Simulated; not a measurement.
**Hf2CCl2 MXene monolayer in a perpendicular field**

Wanted: the out-of-plane response of the Hf2CCl2 MXene monolayer. A positive field points along +c.

Method: plane-wave DFT, PBE-D3(BJ), built-in PAW, in the first sound run; inputs show where later runs differ.

Most raw output is cut from this account.

### Step 1. The starting structure

The cell holds 5 atoms: 2 Cl, 2 Hf and 1 C. Its edges and angles: a = 3.289 Å, b = 3.289 Å, c = 43.233 Å, α = 90.0°, β = 90.0°, γ = 120.0°. Vacuum lies along c.

As a file:

```cif
data_structure
_symmetry_space_group_name_H-M 'P 1'
_symmetry_Int_Tables_number 1
_cell_length_a 3.2890
_cell_length_b 3.2890
_cell_length_c 43.2328
_cell_angle_alpha 90.000
_cell_angle_beta 90.000
_cell_angle_gamma 120.000
_cell_volume 405.02
loop_
_atom_site_label
_atom_site_type_symbol
_atom_site_fract_x
_atom_site_fract_y
_atom_site_fract_z
_atom_site_occupancy
Cl1 Cl 0.33333 0.66667 0.42907 1
Hf2 Hf 0.66667 0.33333 0.46998 1
C3 C 0.00000 0.00000 0.50000 1
Hf4 Hf 0.33333 0.66667 0.53002 1
Cl5 Cl 0.66667 0.33333 0.57093 1
```

### Step 2. Relaxation

The starting cell is a guess, so the in-plane lattice and the atoms are relaxed first, with the slab cut off from its images along the normal.

Input file input.yaml:

```yaml
crystal:
  lattice:
    - [3.289, 0.0, 0.0]
    - [-1.6445, 2.848357553, 0.0]
    - [0.0, 0.0, 43.2328385146]
  atoms:
    - { symbol: Cl, position: [0.3333333333, 0.6666666667, 0.4290719887] }
    - { symbol: Hf, position: [0.6666666667, 0.3333333333, 0.4699822677] }
    - { symbol: C, position: [0.0, 0.0, 0.5] }
    - { symbol: Hf, position: [0.3333333333, 0.6666666667, 0.5300177323] }
    - { symbol: Cl, position: [0.6666666667, 0.3333333333, 0.5709280113] }
  periodic: [true, true, false]
kpoints:
  mp_grid: { grid: [12, 12, 1] }
hamiltonian:
  xc: pbe
  dispersion: d3bj
scf:
  occupations: { method: fermi_dirac, width: 0.05 }
  convergence: { dr2_threshold: 1.0e-09 }
relax:
  f_tol: 0.004
  max_steps: 90
  cell: {}
output:
  write_potential: true
  write_density: true
  volumetric_format: npy
```

The run is started by

```bash
$ dft run input.yaml --threads 4 --pin off --max-ram 6144MiB --backend cpu --events-out ev --progress --plain --runs-dir out
```

Elapsed: 50 s, on 4 threads of Intel Xeon Platinum 8259CL at 2.50GHz (Skylake/Cascade Lake), shared host; peak memory 1.1 GiB.

The steps of the relaxation:

```tsv
step	energy less that of the first step (eV)	largest force component (eV/Å)	volume (Å³)
1	0.0000	2.0868	405.02
2	-0.1094	2.5380	418.37
3	-0.2889	0.4624	421.75
4	-0.3015	0.0798	426.83
5	-0.3021	0.0073	427.48
6	-0.3021	0.0002	427.38
7*	-0.3056	0.0023	427.38
```

Relaxation steps marked * repeat the geometry before them on a plane-wave basis chosen anew for their cell, so energy and pressure can jump there.

Forces are held to the 12 operations that the run works with; a distortion that breaks them can't arise in this run.

```tsv
cell as run	before	after	change
a (Å)	3.289	3.379	+2.7 %
b (Å)	3.289	3.379	+2.7 %
```

The atoms that moved most (Å, along periodic axes as changes of fractional coordinates times the final cell, across vacuum about the mean position):

```tsv
atom	dx	dy	dz	length
Hf4	0.000	0.000	-0.128	0.128
Hf2	0.000	0.000	0.128	0.128
Cl5	0.000	0.000	-0.107	0.107
Cl1	0.000	0.000	0.107	0.107
```

The relaxed structure:

```xyz
5
Lattice="3.3786 0.0000 0.0000 -1.6893 2.9259 0.0000 0.0000 0.0000 43.2328" Properties=species:S:1:pos:R:3
Cl    0.0000    1.9506   18.6574
Hf    1.6893    0.9753   20.4466
C     0.0000    0.0000   21.6164
Hf    0.0000    1.9506   22.7863
Cl    1.6893    0.9753   24.5754
```

This step gave:

```
energy at zero smearing : -33861.1765 eV
```

The lattice constant a goes from 3.289 to 3.379 Å.

### Step 3. Atoms held, field 0

A sawtooth potential applies the field, turning back in the middle of the vacuum. With the dipole correction the typed value is the field outside the slab. The induced dipole is small, so the SCF threshold is tight.

The cell differs from the one that the last finished run ended in (c 43.233 → 23.918 Å).

Input file input.yaml:

```yaml
crystal:
  lattice:
    - [3.3785808906, 0.0, 0.0]
    - [-1.6892904453, 2.92593688, 0.0]
    - [0.0, 0.0, 23.9180085984]
  atoms:
    - { symbol: Cl, position: [0.3333333333, 0.6666666667, 0.3762855073] }
    - { symbol: Hf, position: [0.6666666667, 0.3333333333, 0.4510886464] }
    - { symbol: C, position: [0.0, 0.0, 0.5] }
    - { symbol: Hf, position: [0.3333333333, 0.6666666667, 0.5489113536] }
    - { symbol: Cl, position: [0.6666666667, 0.3333333333, 0.6237144927] }
kpoints:
  mp_grid: { grid: [18, 18, 1] }
  band_path:
    path: [[0, 0, 0], [0.5, 0, 0], [0.33333333, 0.33333333, 0], [0, 0, 0]]
    npoints: 16
hamiltonian:
  xc: pbe
  dispersion: d3bj
scf:
  occupations: { method: fermi_dirac, width: 0.05 }
  convergence: { dr2_threshold: 1.0e-10 }
efield:
  axis: 3
  dipole_correction: true
  ramp_position: 0.97
  ramp_width: 0.06
  amplitude: 0
output:
  dos: { projected: true, e_range: [-6, 5] }
  bader: true
  write_potential: true
  write_density: true
  volumetric_format: npy
  elf: true
```

The job ended after 27 s (4 threads; peak memory 0.86 GiB).

This step gave:

| Quantity | Value |
| --- | --- |
| energy at zero smearing | -33861.1717 eV |
| work function, upper face | 3.815 eV |
| dipole along the normal | 1.70e-7 e·Å |

Running mean over a fixed 2.5 Å (it still follows the layers) of the planar mean; the ramp of the sawtooth is left out. Table of electron's electrostatic potential energy less the Fermi level by z:

```tsv
z (Å)	electron's electrostatic potential energy less the Fermi level (eV)
3.0	3.81
3.5	3.81
4.0	3.81
4.5	3.81
5.0	3.81
5.5	3.81
6.0	3.80
6.5	3.73
7.0	3.37
7.5	1.81
8.0	-0.647
8.5	-2.64
9.0	-4.66
9.5	-7.44
10.0	-9.11
10.5	-9.29
11.0	-9.87
11.5	-10.6
12.0	-10.7
12.5	-10.5
13.0	-9.72
13.5	-9.27
14.0	-8.97
14.5	-7.01
15.0	-4.26
15.5	-2.36
16.0	-0.254
16.5	2.16
17.0	3.48
17.5	3.75
18.0	3.80
18.5	3.81
19.0	3.81
19.5	3.81
20.0	3.81
20.5	3.81
```

The density of states has structure finer than the step of the table below, so its rows give means over 0.25 eV, whole bins alone (the curve runs from -6 to 1.99 eV). Peaks (eV: height): -5.860: 8.24, -5.230: 5.80, -4.900: 10.3, -4.570: 7.20, -4.020: 7.07, -3.930: 8.32, -3.490: 7.62.

The density of states by energy, zero at the Fermi level; means over each step:

```tsv
energy (eV)	density of states (states/eV a cell)
-5.75	3.19
-5.50	2.52
-5.25	4.08
-5.00	5.80
-4.75	3.10
-4.50	4.45
-4.25	2.56
-4.00	4.59
-3.75	3.97
-3.50	5.94
-3.25	2.34
-3.00	0.200
-2.75	0
-2.50	0.0329
-2.25	0.565
-2.00	0.691
-1.75	0.796
-1.50	0.885
-1.25	1.02
-1.00	1.37
-0.75	0.983
-0.50	0.708
-0.25	0.487
0.00	1.14
0.25	1.84
0.50	1.17
0.75	1.68
1.00	1.28
1.25	1.09
1.50	1.03
1.75	1.09
```

Projected DOS per atom over height of the atomic layer and energy from the Fermi level. Layers: Cl Hf C Hf Cl from below.

Values in states/eV, 22 rows by 5 columns, each cell a mean:
```
0.07 0.54 0.06 0.54 0.07
0.05 0.41 0.04 0.41 0.05
0.06 0.49 0.05 0.49 0.06
0.07 0.64 0.06 0.64 0.07
0.06 0.63 0.04 0.63 0.06
0.04 0.48 0.03 0.48 0.04
0.02 0.23 0.03 0.23 0.02
0.05 0.41 0.07 0.41 0.05
0.07 0.50 0.09 0.50 0.07
0.04 0.37 0.06 0.37 0.04
0.03 0.32 0.05 0.32 0.03
0.02 0.26 0.02 0.26 0.02
0.00 0.02 0.00 0.02 0.00
0.02 0.01 0.03 0.01 0.02
0.27 0.48 1.50 0.48 0.27
0.18 0.86 2.47 0.86 0.18
0.56 0.80 1.89 0.80 0.56
0.63 0.40 1.06 0.40 0.63
1.35 0.40 0.68 0.40 1.35
1.98 0.35 0.18 0.35 1.98
1.17 0.17 0.08 0.17 1.17
1.91 0.31 0.10 0.31 1.91
```
Columns: height of the atomic layer (Å) from 9 to 14.9 (not evenly spaced); rows upwards: energy from the Fermi level (eV) from -5.96 to 1.96.

The electronic bands at the labelled points (eV, zero at the Fermi level):

```tsv
point	band 32	band 33	band 34	band 35	band 36	band 37	band 38	band 39
Γ	-4.17	-3.04	-3.04	0.00	0.00	0.60	2.00	2.49
halfway	-4.10	-3.94	-3.33	-1.46	1.04	1.27	2.07	2.58
M	-4.73	-3.48	-3.20	-2.42	2.29	2.97	3.25	3.42
halfway	-4.64	-3.97	-3.44	-1.24	1.71	2.34	2.72	3.46
K	-4.45	-4.45	-3.40	0.48	0.91	0.91	2.77	3.49
halfway	-4.18	-3.90	-3.66	-0.88	-0.02	2.01	2.62	2.66
Γ	-4.17	-3.04	-3.04	0.00	0.00	0.60	2.00	2.49
```

Electrostatic potential energy in the ca plane at fractional y = 0.333, with atoms of Hf and Cl within 0.2 Å of it. With pseudopotentials it is smooth inside the atoms' cores, unlike the true potential.

Ten even steps from '0' (-38 eV) to '9' (7 eV), each cell a mean:
```
99999999999999999999987533578888888656899999
99999999999999999999985100158998885101699999
99999999999999999999984001047999983000389999
99999999999999999999985100048999984000489999
99999999999999999999986311368888887424799999
99999999999999999999888766788877788888999999
99999999999999999998888888888766678999999999
99999999999999999998888888988765678999999999
99999999999999999998888877888876788899999999
```
Columns run along c (16.0 Å, from fractional 0.08 to 0.75 of the cell; values clipped at the 3rd and 97th percentile), rows up along a (3.4 Å). Atoms in or near the plane, at fractional coordinates: Hf at (0.45, 0.67), Cl at (0.62, 0.67).

ELF in the ca plane at fractional y = 0.333, with atoms of Hf and Cl within 0.2 Å of it. It is the smooth field of the valence electrons, not physical close to the nuclei.

Ten even steps from '0' (0.00) to '9' (0.89), each cell a mean:
```
00000000000002355313542243211489998631000000
00000000000000011127996224312798899852000000
00000000000000000048998313323785499862000000
00000000000000000038998323323797699852000000
00000000000001233215774233211589999741000000
00000000000014566521222453211268886410000000
00000000000136888741135763221113321000000000
00000000000146888751246763232101100000000000
00000000000125788631123563211136654200000000
```
Columns run along c (16.0 Å, from fractional 0.14 to 0.81 of the cell), rows up along a (3.4 Å). Atoms in or near the plane, at fractional coordinates: Hf at (0.45, 0.67), Cl at (0.62, 0.67).

Valence density in the ca plane at fractional y = 0.333, with atoms of Hf and Cl within 0.2 Å of it. It is the smooth field of the valence electrons, not physical close to the nuclei.

Values in e/Å³, 5 rows by 16 columns, each cell a mean:
```
 0  0  0  0  0  0  0  0  2  4  0  0  1  1  0  0
 0  0  0  0  0  0  0  0  9 16  0  0  1  1  0  0
 0  0  0  0  0  0  0  0  2  4  0  0  1  1  0  0
 0  0  0  0  0  0  0  0  0  0  0  1  0  0  0  0
 0  0  0  0  0  0  0  0  0  0  0  1  0  0  0  0
```
Columns run along c (16.0 Å, from fractional 0.08 to 0.75 of the cell), rows up along a (3.4 Å). Atoms in or near the plane, at fractional coordinates: Hf at (0.45, 0.67), Cl at (0.62, 0.67).

The work function of the upper face is 3.81 eV.

### Step 4. Atoms held, field 0.1 V/Å

Edit input.yaml of step 3 so:

```diff
@@ -27,6 +27,4 @@
   ramp_width: 0.06
-  amplitude: 0
+  amplitude: 0.1
 output:
-  dos: { projected: true, e_range: [-6, 5] }
-  bader: true
   write_potential: true
@@ -34,2 +32 @@
   volumetric_format: npy
-  elf: true
```

Wall time 19 s (4 threads); peak memory 0.82 GiB.

The dipole is 0.0391 e·Å.

### Step 5. Single point, field -0.1 V/Å

Edit input.yaml of step 4 so:

```diff
@@ -27,3 +27,3 @@
   ramp_width: 0.06
-  amplitude: 0.1
+  amplitude: -0.1
 output:
```

Wall time 19 s (4 threads); peak memory 0.81 GiB.

The dipole is -0.0391 e·Å.

### Step 6. Single point, field 0.5 V/Å

Edit input.yaml of step 5 so:

```diff
@@ -27,3 +27,3 @@
   ramp_width: 0.06
-  amplitude: -0.1
+  amplitude: 0.5
 output:
```

Elapsed: 24 s, on 4 threads; peak memory 0.82 GiB.

The dipole is 0.196 e·Å.

### Step 7. Single point, field -0.3 V/Å

Edit input.yaml of step 6 so:

```diff
@@ -27,4 +27,6 @@
   ramp_width: 0.06
-  amplitude: 0.5
+  amplitude: -0.3
 output:
+  dos: { projected: true, e_range: [-6, 5] }
+  bader: true
   write_potential: true
@@ -32 +34,2 @@
   volumetric_format: npy
+  elf: true
```

Elapsed: 34 s, on 4 threads; peak memory 0.83 GiB; 2.2 min of CPU time.

The dipole is -0.117 e·Å.

### Step 8. Response, atoms held

This step: plane-wave DFT, PBE-D3(BJ), built-in PAW; response to a field along the normal, atoms held.

The dipoles give the slope, and the difference of two potentials shows where the field is screened.

Numbers from this step:

```
equivalent conductor thickness p/(ε₀AE) : 7.153 Å
distance between the outer atoms        : 5.918 Å
```

The dipole of the cell by applied field:

```tsv
applied field (V/Å)	dipole of the cell (e·Å)
-0.300	-0.117
-0.100	-0.0391
0.000	0
0.100	0.0391
0.500	0.196
```

Local field over the applied field, running mean. From the potentials at -0.1 and 0.1 V/Å; running mean over 2.5 Å. Table of local field over applied field by z:

```tsv
z (Å)	local field over applied field
5	0.998
6	0.983
7	0.868
8	0.557
9	0.261
10	0.126
11	0.0792
12	0.0245
13	0.0838
14	0.132
15	0.279
16	0.586
17	0.885
18	0.986
19	0.999
```

Electrons, planar mean, per unit field. The induced electron density by z:

```tsv
z (Å)	induced electron density (e/Å³ per V/Å)
4.04	5.8e-7
4.48	1.7e-6
4.93	5.1e-6
5.38	1.5e-5
5.68	3.2e-5
6.13	9.3e-5
6.58	2.6e-4
7.03	7.1e-4
7.47	0.00173
7.92	0.00333
8.37	0.00332
8.82	0.00150
9.12	6.1e-4
9.57	-7.6e-4
10.02	-7.7e-4
10.46	0.00113
10.91	0.00131
11.36	1.6e-4
11.81	7.0e-6
12.11	-7.0e-6
12.56	-1.6e-4
13.01	-0.00131
13.45	-0.00113
13.90	7.7e-4
14.35	7.6e-4
14.80	-6.1e-4
15.10	-0.00150
15.55	-0.00332
16.00	-0.00333
16.44	-0.00173
16.89	-7.1e-4
17.34	-2.6e-4
17.79	-9.3e-5
18.24	-3.2e-5
18.54	-1.5e-5
18.98	-5.1e-6
19.43	-1.7e-6
19.88	-5.8e-7
```

By hand: between -0.1 and 0.1 V/Å the dipole changes by 0.07816 e·Å, a slope of 0.3908 e·Å²/V. A perfect conductor of thickness t has p = ε₀AEt, so t = 180.95 × 0.3908 / 9.886 = 7.15 Å (e/ε₀ = 180.95 V·Å, A in Å²).

The induced dipole is that of a conductor 7.15 Å thick.

### Step 9. With spin-orbit coupling, k-mesh 12×12×1

This step: plane-wave DFT, PBE, fully relativistic PAW with spin-orbit coupling.

Heavy atoms split their bands by spin-orbit coupling, so this run uses fully relativistic files and two-component states.

Input file input.yaml:

```yaml
crystal:
  lattice:
    - [3.3785808906, 0.0, 0.0]
    - [-1.6892904453, 2.92593688, 0.0]
    - [0.0, 0.0, 23.9180085984]
  atoms:
    - { symbol: Cl, position: [0.3333333333, 0.6666666667, 0.3762855073] }
    - { symbol: Hf, position: [0.6666666667, 0.3333333333, 0.4510886464] }
    - { symbol: C, position: [0.0, 0.0, 0.5] }
    - { symbol: Hf, position: [0.3333333333, 0.6666666667, 0.5489113536] }
    - { symbol: Cl, position: [0.6666666667, 0.3333333333, 0.6237144927] }
kpoints:
  mp_grid: { grid: [12, 12, 1] }
  band_path: { path: [[0, 0, 0], [0.12, 0, 0]], npoints: 24 }
hamiltonian:
  xc: pbe
  pseudopotentials: { kind: paw_fr }
magnetization:
  noncollinear: true
  spin_orbit: true
scf:
  occupations: { method: fermi_dirac, width: 0.05 }
  convergence: { dr2_threshold: 1.0e-09 }
efield:
  axis: 3
  dipole_correction: true
  ramp_position: 0.97
  ramp_width: 0.06
  amplitude: 0
output:
  write_potential: true
  write_density: true
  volumetric_format: npy
```

Run time: 68 s. Hardware: 4 threads; peak memory 2.1 GiB; 4.4 min of CPU time.

Numbers from this step:

```yaml
energy_at_zero_smearing: -33897.1390 eV
work_function_upper_face: 3.883 eV
dipole_along_the_normal: -4.63e-6 e·Å
```

The electronic bands at the labelled points (eV, zero at the Fermi level):

```tsv
point	band 67	band 68	band 69	band 70	band 71	band 72	band 73	band 74
Γ	-2.94	-2.94	0.01	0.01	0.09	0.09	0.71	0.71
halfway	-3.01	-3.01	-0.08	-0.08	0.14	0.14	0.73	0.73
end	-3.11	-3.11	-0.41	-0.41	0.38	0.38	0.81	0.81
```

The work function of the upper face is 3.88 eV.

### Step 10. With spin-orbit coupling, k-mesh 12×12×1, field 0.2 V/Å

The same in a field along the normal.

Edit input.yaml of step 9 so:

```diff
@@ -28,3 +28,3 @@
   ramp_width: 0.06
-  amplitude: 0
+  amplitude: 0.2
 output:
```

Wall time 69 s (4 threads); peak memory 2.1 GiB.

Numbers from this step:

```yaml
energy_at_zero_smearing: -33897.1468 eV
dipole_along_the_normal: 0.07821 e·Å
```

The dipole is 0.0782 e·Å.

### Step 11. A changed input

This step: plane-wave DFT, PBE-D3(BJ), built-in PAW.

A run with a changed input: it repeats the earlier run at 0.1 V/Å with efield.dipole_correction from true to false and efield.amplitude from 0.1 to -0.1.

input.yaml, the sections that differ from step 10:

```yaml
kpoints:
  mp_grid: { grid: [18, 18, 1] }
  band_path:
    path: [[0, 0, 0], [0.5, 0, 0], [0.33333333, 0.33333333, 0], [0, 0, 0]]
    npoints: 16
hamiltonian:
  xc: pbe
  dispersion: d3bj
scf:
  occupations: { method: fermi_dirac, width: 0.05 }
  convergence: { dr2_threshold: 1.0e-10 }
efield:
  axis: 3
  dipole_correction: false
  ramp_position: 0.97
  ramp_width: 0.06
  amplitude: -0.1
# crystal, output: as in step 10
# magnetization: removed
```

Run time: 15 s. Hardware: 4 threads; peak memory 0.84 GiB; 59 s of CPU time.

```tsv
quantity	this run	earlier run	difference
dipole along the normal (e·Å)	-0.05576	0.03908	-0.095
```

The applied field differs, and the slope found earlier predicts a dipole of -0.0391 e·Å; this run gives -0.0558 e·Å, 0.017 e·Å less.

With the dipole correction off, the periodic images add a field of their own to the typed one.

These numbers are not those of the isolated slab.

### Step 12. The same run with other settings: efield.amplitude = -0.05

Another changed input: it repeats the earlier run at 0.1 V/Å with efield.amplitude from 0.1 to -0.05.

Edit input.yaml of step 11 so:

```diff
@@ -24,6 +24,6 @@
   axis: 3
-  dipole_correction: false
+  dipole_correction: true
   ramp_position: 0.97
   ramp_width: 0.06
-  amplitude: -0.1
+  amplitude: -0.05
 output:
```

Run time: 18 s. Hardware: 4 threads; peak memory 0.81 GiB; 70 s of CPU time.

Numbers from this step:

```
energy at zero smearing : -33861.1722 eV
dipole along the normal : -0.01954 e·Å
```

Electronic bands along the path, in eV, zero at the Fermi level:

(Unchanged from step 3.)

```tsv
quantity	this run	earlier run	difference
dipole along the normal (e·Å)	-0.01954	0.03908	-0.059
```

The applied field differs, and the slope found earlier predicts a dipole of -0.0195 e·Å; this run gives -0.0195 e·Å, in line with it.

### Step 13. Summary of results

```json
{
  "gap without field": "none",
  "work function, upper face": "3.81 eV",
  "equivalent conductor thickness, atoms held": "7.15 Å"
}
```

What this shows: The induced dipole equals that of a perfect conductor 7.15 Å thick, while the outer atoms lie 5.92 Å apart. There is no gap over 0.03 eV, with or without the field. The main runs have no spin polarisation; a magnetic state could lie lower and would change these results. The field series itself is without spin-orbit coupling. The MXene's terminations sit over the metal atoms of its far layer; the site over carbon or nitrogen, which some compounds prefer, was not run.

[Logs are printed without paths, hosts, clocks, repeated set-up lines and the standing remarks that a program may print on its own settings, such as how far it seeks lower states.]

[Hosts, paths, dates, database ids (printed as entryN), source tags and the programs' standing remarks are cut or masked in the printed files.]

[Maps of the electrostatic potential energy from the program leave out the sawtooth potential of an applied field or a dipole correction, so their vacuum need not be flat; planar profiles and work functions include it.]

[The density of states shown here was stored with 400 of the rows of the run's finer table, so its peaks can read low, often by over a quarter, or be missed, and its means over a window can be off by a tenth or more.]
